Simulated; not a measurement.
# SiC/Cd: a contact from a semiconductor to a metal, part 4 of 5

Is SiC/Cd a contact for electrons or for holes? The semiconductor is SiC zinc blende(111), undoped, with its far face capped by hydrogen, and the metal is Cd hcp(0001), in direct contact. After relaxation the nearest pair at the metal is Cd–Si at 3.07 Å, at a slant. The common net has a side of 3.097 Å, which strains the semiconductor by +0.0 % and the metal by +2.2 %, against typed lattice constants near PBE's. The first steps treat the bulk crystals alone.

PBE DFT, plane waves, PAW files (the session's first sound run).

So far. Step 4 (Relaxing the interfaces): The largest force component on a free atom ends at 0.0051 eV/Å. At one or more of this run's solves the program warned of density in the dipole ramp over its bound, where dipole, forces and levels can be off. Step 5 (The contact's transmission, atomic planes in the …): The semiconductor's channels close between -1.15 and +0.30 eV. In the worse lead the potential repeats within 9.7 meV, which the program lets pass.

### 6. The contact's transmission, atomic planes in the barrier 10, gap between the electrodes 15.16 Å

Level of this step: PBE DFT, plane waves, PAW files; ballistic transmission by layer matching between semi-infinite leads.

System of this step: SiC/Cd. The cell holds 43 atoms: 15 C, 15 Si, 12 Cd and 1 H. Its edges and angles: a = 3.097 Å, b = 3.097 Å, c = 98.613 Å, α = 90.0°, β = 90.0°, γ = 120.0°. Regions: left electrode, 20 atoms (10 C and 10 Si); barrier, 10 atoms (5 C and 5 Si); right electrode, 12 atoms (12 Cd). Vacuum lies along c.

More semiconductor under the metal, by copies of a relaxed pair of planes.

input.yaml reads:

```yaml
crystal:
  lattice:
    - [3.097, 0.0, 0.0]
    - [-1.5485, 2.6820806755, 0.0]
    - [0.0, 0.0, 98.613365618]
  atoms:
    - { symbol: C, position: [0.66666667, 0.33333333, 0.1531232598] }
    - { symbol: Si, position: [0.0, 0.0, 0.1595332361] }
    - { symbol: C, position: [0.0, 0.0, 0.1787655489] }
    - { symbol: Si, position: [0.33333333, 0.66666667, 0.1851755252] }
    - { symbol: C, position: [0.33333333, 0.66666667, 0.204407838] }
    - { symbol: Si, position: [0.66666667, 0.33333333, 0.2108178143] }
    - { symbol: C, position: [0.66666667, 0.33333333, 0.2300501271] }
    - { symbol: Si, position: [0.0, 0.0, 0.2364601034] }
    - { symbol: C, position: [0.0, 0.0, 0.2556924162] }
    - { symbol: Si, position: [0.33333333, 0.66666667, 0.2621023925] }
    - { symbol: C, position: [0.33333333, 0.66666667, 0.2813347053] }
    - { symbol: Si, position: [0.66666667, 0.33333333, 0.2877446816] }
    - { symbol: C, position: [0.66666667, 0.33333333, 0.3069769944] }
    - { symbol: Si, position: [0.0, 0.0, 0.3133869707] }
    - { symbol: C, position: [0.0, 0.0, 0.3326192835] }
    - { symbol: Si, position: [0.33333333, 0.66666667, 0.3390292598] }
    - { symbol: C, position: [0.33333333, 0.66666667, 0.3582615726] }
    - { symbol: Si, position: [0.66666667, 0.33333333, 0.3646715489] }
    - { symbol: C, position: [0.66666667, 0.33333333, 0.3838999031] }
    - { symbol: Si, position: [0.0, 0.0, 0.3903063558] }
    - { symbol: C, position: [0.0, 0.0, 0.4095415796] }
    - { symbol: Si, position: [0.33333333, 0.66666667, 0.4159375471] }
    - { symbol: C, position: [0.33333333, 0.66666667, 0.4351908853] }
    - { symbol: Si, position: [0.66666667, 0.33333333, 0.4415633487] }
    - { symbol: C, position: [0.66666667, 0.33333333, 0.4608697577] }
    - { symbol: Si, position: [0.0, 0.0, 0.4672422211] }
    - { symbol: C, position: [0.0, 0.0, 0.4865486301] }
    - { symbol: Si, position: [0.33333333, 0.66666667, 0.4929210935] }
    - { symbol: C, position: [0.33333333, 0.66666667, 0.5122275025] }
    - { symbol: Si, position: [0.66666667, 0.33333333, 0.5186968119] }
    - { symbol: Cd, position: [0.0, 0.0, 0.5439911199] }
    - { symbol: Cd, position: [0.66666667, 0.33333333, 0.569993398] }
    - { symbol: Cd, position: [0.0, 0.0, 0.5960197078] }
    - { symbol: Cd, position: [0.66666667, 0.33333333, 0.6251321197] }
    - { symbol: Cd, position: [0.0, 0.0, 0.6542445316] }
    - { symbol: Cd, position: [0.66666667, 0.33333333, 0.6833569435] }
    - { symbol: Cd, position: [0.0, 0.0, 0.7124693553] }
    - { symbol: Cd, position: [0.66666667, 0.33333333, 0.7415817672] }
    - { symbol: Cd, position: [0.0, 0.0, 0.7706941791] }
    - { symbol: Cd, position: [0.66666667, 0.33333333, 0.799806591] }
    - { symbol: Cd, position: [0.0, 0.0, 0.8289190029] }
    - { symbol: Cd, position: [0.66666667, 0.33333333, 0.8580314148] }
    - { symbol: H, position: [0.66666667, 0.33333333, 0.1419685852] }
kpoints:
  mp_grid: { grid: [12, 12, 1] }
scf:
  occupations: { method: fermi_dirac, width: 0.1 }
  max_iter: 150
hamiltonian:
  xc: pbe
efield:
  axis: 3
  dipole_correction: true
output:
  transmission:
    kmesh: [18, 18]
    e_range: [-2.5, 2.5]
    de: 0.05
    leads: [[8, 10], [36, 38]]
  dos: { projected: true, e_range: [-6, 5], de: 0.05 }
  write_potential: true
  write_density: true
  volumetric_format: npy
```

On the command line:

```bash
$ dft run input.yaml --threads 4 --pin off --max-ram 12288MiB --backend cpu --events-out ev --progress --plain --runs-dir out
```

Numbers of over 12 decimals in the logs are rounded to 6 here.

The log of the run:

```text
[...]
Crystal: 43 atoms, lattice volume = 819.122 Å³
Basis set: ecut = 420 eV, 15929 PW (Γ)
Bands: 224, of which v1, the nominal top of the filled ones, is band 181 counted from 1 (180 counted from 0)
Symmetry: 6 space group operations
[...]
k-points: 19 of 144 (time reversal used)
[...]
SCF iter   1: F=—  HF=-112375.852103 eV  |F-HF|=—  |Δ(HF+E_count)|=         —  Δρ=2.25e-3  dr2=1.93e0  ethr=1.77e-3  p=-0.080 e·Å  D=-1.77e-2 V/Å  ΔV_dip=1.75 eV  dr2_dipole=7.39e-1  V_vac-E_F(+/−)=3.70/1.95 eV  ⟨swp⟩=9.0  Hψ=20264  notcnv=0  defer=319
[...]
SCF iter  14: F=-112375.804025 eV  HF=-112375.804025 eV  |F-HF|=7.12e-8  |Δ(HF+E_count)|=   8.03e-9  Δρ=1.05e-6  dr2=6.70e-8  ethr=2.77e-11  p=-0.035 e·Å  D=-7.65e-3 V/Å  ΔV_dip=0.75 eV  dr2_dipole=1.29e-8  V_vac-E_F(+/−)=3.84/3.08 eV  ⟨swp⟩=20.9  Hψ=21001  notcnv=0
SCF 1 converged in 14 iterations: F = -112375.804025 eV  dr2 = 6.70e-8
[...]
transmission: 240 of 2368 steps passed
transmission: 476 of 2368 steps passed
[...]
transmission: 2368 of 2368 steps passed
[...]
SCF converged after 14 iterations
Free energy (F): -112375.804025 eV
[...]
Internal energy: -112375.651680 eV  (E = F + TS)
E sigma→0 (E₀):  -112375.727852 eV
Entropy (-TS):   -0.152345 eV (-3.543 meV/atom)
Fermi energy:    7.658258 eV
Dipole field:    D = -0.007573 V/Å  (p = -0.034280 e·Å, saw-weighted, corrected)
Work function:   Φ+ = 3.8319 eV   Φ− = 3.0851 eV
[...]
--- Band table (eV; the first three rows and the last of 19) ---
  k-point 0: bands = [... 177 lower, 6.4140, 6.4807, 6.4807, 6.5839, 6.5839, 7.0896, 8.0902, 9.0880, ... 39 higher]
  k-point 1: bands = [... 177 lower, 6.3216, 6.3584, 6.4133, 6.4316, 6.5130, 7.2421, 8.2351, 9.2219, ... 39 higher]
  k-point 2: bands = [... 177 lower, 6.1563, 6.2352, 6.2444, 6.3063, 6.8207, 7.6924, 8.6554, 9.6040, ... 39 higher]
  k-point 18: bands = [... 177 lower, 7.9100, 8.0577, 8.0678, 8.2277, 8.2450, 8.3531, 8.4984, 8.6338, ... 39 higher]
--- Transmission ---
  basis      : 73 plane waves across, 64 finite elements along
  points     : 37, standing for a mesh of 18 x 18
[...]
channels       : 0.000000e0 a spin
[...]
slowest decay  : 0.1259 /Å at (0.5000, 0.0000)
[...]
channels       : 7.191358e-1 a spin
[...]
slowest decay  : 0.0318 /Å at (0.2778, 0.1667)
  junction   : crystal 0 to crystal 1, 34.06 to 68.82 Å
    transmission   : 0.000000e0 a spin
[...]
```

Run time: 5.6 min. Hardware: 4 threads of Arm Neoverse V2, shared host; peak memory 5.8 GiB.

This step gave:

```
free energy                      : -112375.8040 eV
Fermi energy                     : 7.658 eV
potential step in the lower lead : 12.8 meV
work function, upper face        : 3.832 eV
work function, lower face        : 3.085 eV
dipole moment                    : -0.03428 e·Å
dipole field                     : -0.007573 V/Å
```

One spin. Transmission, zone mean against energy, zero at the Fermi level:

```csv
energy (eV),"transmission, zone mean"
-2.400,0.430
-2.200,0.304
-2.000,0.236
-1.800,0.145
-1.600,0.106
-1.400,0.0772
-1.200,0.0100
-1.000,0
-0.800,0
-0.600,0
-0.400,0
-0.200,0
0.000,0
0.200,0
0.400,0.00863
0.600,0.0231
0.800,0.0398
1.000,0.0617
1.200,0.113
1.400,0.184
1.600,0.218
1.800,0.242
2.000,0.324
2.200,0.369
2.400,0.395
```

One spin. The open channels, zone mean by energy, zero at the Fermi level:

| energy (eV) | lower lead | upper lead |
| --- | --- | --- |
| -2.400 | 1.32 | 0.744 |
| -2.200 | 1.10 | 0.744 |
| -2.000 | 0.769 | 0.790 |
| -1.800 | 0.583 | 0.781 |
| -1.600 | 0.435 | 0.799 |
| -1.400 | 0.287 | 0.762 |
| -1.200 | 0.0648 | 0.818 |
| -1.000 | 0 | 0.762 |
| -0.800 | 0 | 0.781 |
| -0.600 | 0 | 0.762 |
| -0.400 | 0 | 0.688 |
| -0.200 | 0 | 0.664 |
| 0.000 | 0 | 0.719 |
| 0.200 | 0 | 0.904 |
| 0.400 | 0.0278 | 0.892 |
| 0.600 | 0.0648 | 0.855 |
| 0.800 | 0.120 | 1.11 |
| 1.000 | 0.176 | 1.06 |
| 1.200 | 0.213 | 1.13 |
| 1.400 | 0.306 | 1.17 |
| 1.600 | 0.343 | 1.13 |
| 1.800 | 0.361 | 1.30 |
| 2.000 | 0.509 | 1.23 |
| 2.200 | 0.565 | 1.29 |
| 2.400 | 0.602 | 1.35 |

Projected DOS an atom over height of the atomic layer and energy from the Fermi level. Layers: H C Si C Si C Si C Si C Si C Si C Si C Si C Si C Si C Si C Si C Si C Si C Si Cd Cd Cd Cd Cd Cd Cd Cd Cd Cd Cd Cd; projections on atoms miss part of the total, and the computed bands can run out at the top of the range; a column is the mean of 3 neighbouring layers, the last of those left over.

Ten even steps from '0' (0.000 states/eV) to '9' (0.638 states/eV), each cell a mean:
```
335454545410000
445454545420000
345454545420000
223333333320000
222222222220000
112121212221111
011111111121111
000010101122222
000000000032222
000000000033222
000000000021111
000000000021222
111211010122223
253535353333333
485858575643333
596969696833444
597979797834444
597979797943334
497879797933334
575757676733444
455656565643223
655555555632222
```
Columns: height of the atomic layer (Å) from 14.9 to 84.6 (not evenly spaced); rows upwards: energy from the Fermi level (eV) from -6 to 5.

The semiconductor's channels close between -1.15 and +0.25 eV. In the worse lead the potential repeats within 13 meV, which the program lets pass.

### 7. The contact's transmission, atomic planes in the barrier 14, gap between the electrodes 20.22 Å

System of this step: SiC/Cd. The cell holds 47 atoms: 17 C, 17 Si, 12 Cd and 1 H. Its edges and angles: a = 3.097 Å, b = 3.097 Å, c = 103.678 Å, α = 90.0°, β = 90.0°, γ = 120.0°. Regions: left electrode, 20 atoms (10 C and 10 Si); barrier, 14 atoms (7 C and 7 Si); right electrode, 12 atoms (12 Cd). Vacuum lies along c.

More semiconductor under the metal, by copies of a relaxed pair of planes.

input.yaml reads:

```yaml
crystal:
  lattice:
    - [3.097, 0.0, 0.0]
    - [-1.5485, 2.6820806755, 0.0]
    - [0.0, 0.0, 103.6779256818]
  atoms:
    - { symbol: C, position: [0.66666667, 0.33333333, 0.145643346] }
    - { symbol: Si, position: [0.0, 0.0, 0.1517402015] }
    - { symbol: C, position: [0.0, 0.0, 0.1700330356] }
    - { symbol: Si, position: [0.33333333, 0.66666667, 0.1761298912] }
    - { symbol: C, position: [0.33333333, 0.66666667, 0.1944227253] }
    - { symbol: Si, position: [0.66666667, 0.33333333, 0.2005195808] }
    - { symbol: C, position: [0.66666667, 0.33333333, 0.2188124149] }
    - { symbol: Si, position: [0.0, 0.0, 0.2249092705] }
    - { symbol: C, position: [0.0, 0.0, 0.2432021046] }
    - { symbol: Si, position: [0.33333333, 0.66666667, 0.2492989601] }
    - { symbol: C, position: [0.33333333, 0.66666667, 0.2675917942] }
    - { symbol: Si, position: [0.66666667, 0.33333333, 0.2736886498] }
    - { symbol: C, position: [0.66666667, 0.33333333, 0.2919814839] }
    - { symbol: Si, position: [0.0, 0.0, 0.2980783394] }
    - { symbol: C, position: [0.0, 0.0, 0.3163711735] }
    - { symbol: Si, position: [0.33333333, 0.66666667, 0.3224680291] }
    - { symbol: C, position: [0.33333333, 0.66666667, 0.3407608632] }
    - { symbol: Si, position: [0.66666667, 0.33333333, 0.3468577187] }
    - { symbol: C, position: [0.66666667, 0.33333333, 0.3651467876] }
    - { symbol: Si, position: [0.0, 0.0, 0.3712402917] }
    - { symbol: C, position: [0.0, 0.0, 0.3895358945] }
    - { symbol: Si, position: [0.33333333, 0.66666667, 0.3956194256] }
    - { symbol: C, position: [0.33333333, 0.66666667, 0.413932258] }
    - { symbol: Si, position: [0.66666667, 0.33333333, 0.4199934331] }
    - { symbol: C, position: [0.66666667, 0.33333333, 0.4383567439] }
    - { symbol: Si, position: [0.0, 0.0, 0.444417919] }
    - { symbol: C, position: [0.0, 0.0, 0.4627812298] }
    - { symbol: Si, position: [0.33333333, 0.66666667, 0.4688424049] }
    - { symbol: C, position: [0.33333333, 0.66666667, 0.4872057157] }
    - { symbol: Si, position: [0.66666667, 0.33333333, 0.4932668908] }
    - { symbol: C, position: [0.66666667, 0.33333333, 0.5116302016] }
    - { symbol: Si, position: [0.0, 0.0, 0.5176913767] }
    - { symbol: C, position: [0.0, 0.0, 0.5360546874] }
    - { symbol: Si, position: [0.33333333, 0.66666667, 0.5422079778] }
    - { symbol: Cd, position: [0.66666667, 0.33333333, 0.5662666848] }
    - { symbol: Cd, position: [0.33333333, 0.66666667, 0.5909987784] }
    - { symbol: Cd, position: [0.66666667, 0.33333333, 0.6157537297] }
    - { symbol: Cd, position: [0.33333333, 0.66666667, 0.6434440302] }
    - { symbol: Cd, position: [0.66666667, 0.33333333, 0.6711343307] }
    - { symbol: Cd, position: [0.33333333, 0.66666667, 0.6988246312] }
    - { symbol: Cd, position: [0.66666667, 0.33333333, 0.7265149317] }
    - { symbol: Cd, position: [0.33333333, 0.66666667, 0.7542052322] }
    - { symbol: Cd, position: [0.66666667, 0.33333333, 0.7818955327] }
    - { symbol: Cd, position: [0.33333333, 0.66666667, 0.8095858332] }
    - { symbol: Cd, position: [0.66666667, 0.33333333, 0.8372761337] }
    - { symbol: Cd, position: [0.33333333, 0.66666667, 0.8649664342] }
    - { symbol: H, position: [0.66666667, 0.33333333, 0.1350335658] }
kpoints:
  mp_grid: { grid: [12, 12, 1] }
scf:
  occupations: { method: fermi_dirac, width: 0.1 }
  max_iter: 150
hamiltonian:
  xc: pbe
efield:
  axis: 3
  dipole_correction: true
output:
  transmission:
    kmesh: [18, 18]
    e_range: [-2.5, 2.5]
    de: 0.05
    leads: [[8, 10], [40, 42]]
  dos: { projected: true, e_range: [-6, 5], de: 0.05 }
  write_potential: true
  write_density: true
  volumetric_format: npy
```

The log of the run:

```text
[...]
Crystal: 47 atoms, lattice volume = 861.191 Å³
Basis set: ecut = 420 eV, 16727 PW (Γ)
Bands: 236, of which v1, the nominal top of the filled ones, is band 189 counted from 1 (188 counted from 0)
Symmetry: 6 space group operations
[...]
k-points: 19 of 144 (time reversal used)
[...]
points     : 37, standing for a mesh of 18 x 18
[...]
channels       : 0.000000e0 a spin
[...]
slowest decay  : 0.1207 /Å at (0.5000, 0.0000)
[...]
channels       : 7.191358e-1 a spin
[...]
slowest decay  : 0.0318 /Å at (0.2778, 0.1667)
  junction   : crystal 0 to crystal 1, 36.59 to 73.89 Å
    transmission   : 0.000000e0 a spin
[...]
[key lines of the parts left out:]
SCF converged after 14 iterations
Free energy (F): -114150.123669 eV
Fermi energy:    7.797396 eV
Dipole field:    D = -0.007265 V/Å  (p = -0.034576 e·Å, saw-weighted, corrected)
Work function:   Φ+ = 3.8313 eV   Φ− = 3.0780 eV
```

Elapsed: 6.4 min, on 4 threads; peak memory 6.3 GiB; 25 min of CPU time.

One spin. The transmission, zone mean by energy, zero at the Fermi level:

```csv
energy (eV),"transmission, zone mean"
-2.400,0.429
-2.200,0.305
-2.000,0.242
-1.800,0.148
-1.600,0.101
-1.400,0.0800
-1.200,0.00711
-1.000,0
-0.800,0
-0.600,0
-0.400,0
-0.200,0
0.000,0
0.200,0
0.400,0.00740
0.600,0.0202
0.800,0.0376
1.000,0.0608
1.200,0.109
1.400,0.178
1.600,0.216
1.800,0.268
2.000,0.331
2.200,0.372
2.400,0.396
```

The semiconductor's channels close between -1.20 and +0.25 eV. In the worse lead the potential repeats within 19 meV, which the program lets pass.

### 8. Comparing the runs

Times are for 4 threads of Arm Neoverse V2, shared host. The runs compared:

```csv
no.,gap between the electrodes (Å),potential step in the lower lead (meV),time,memory (GiB)
1,10.09,6.9,4.3 min,5.2
2,15.16,12.8,5.6 min,5.8
3,20.22,19.3,6.4 min,6.3
```

The runs together. The transmission, zone mean by energy, zero at the Fermi level:

```
energy (eV)    10.09    15.16    20.22
     -2.400    0.430    0.430    0.429
     -2.200    0.311    0.304    0.305
     -2.000    0.237    0.236    0.242
     -1.800    0.155    0.145    0.148
     -1.600    0.107    0.106    0.101
     -1.400   0.0769   0.0772   0.0800
     -1.200   0.0157   0.0100  0.00711
     -1.000        0        0        0
     -0.800        0        0        0
     -0.600        0        0        0
     -0.400        0        0        0
     -0.200        0        0        0
      0.000        0        0        0
      0.200        0        0        0
      0.400  0.00709  0.00863  0.00740
      0.600   0.0238   0.0231   0.0202
      0.800   0.0409   0.0398   0.0376
      1.000   0.0609   0.0617   0.0608
      1.200    0.114    0.113    0.109
      1.400    0.186    0.184    0.178
      1.600    0.219    0.218    0.216
      1.800    0.244    0.242    0.268
      2.000    0.322    0.324    0.331
      2.200    0.368    0.369    0.372
      2.400    0.399    0.395    0.396
```

[end of part 4 of 5]

[Logs are printed without paths, hosts, clocks, repeated set-up lines and the standing remarks that a program may print on its own settings, such as how far it seeks lower states.]

[Hosts, paths, dates, database ids (printed as entryN), source tags and the programs' standing remarks are cut or masked in the printed files.]
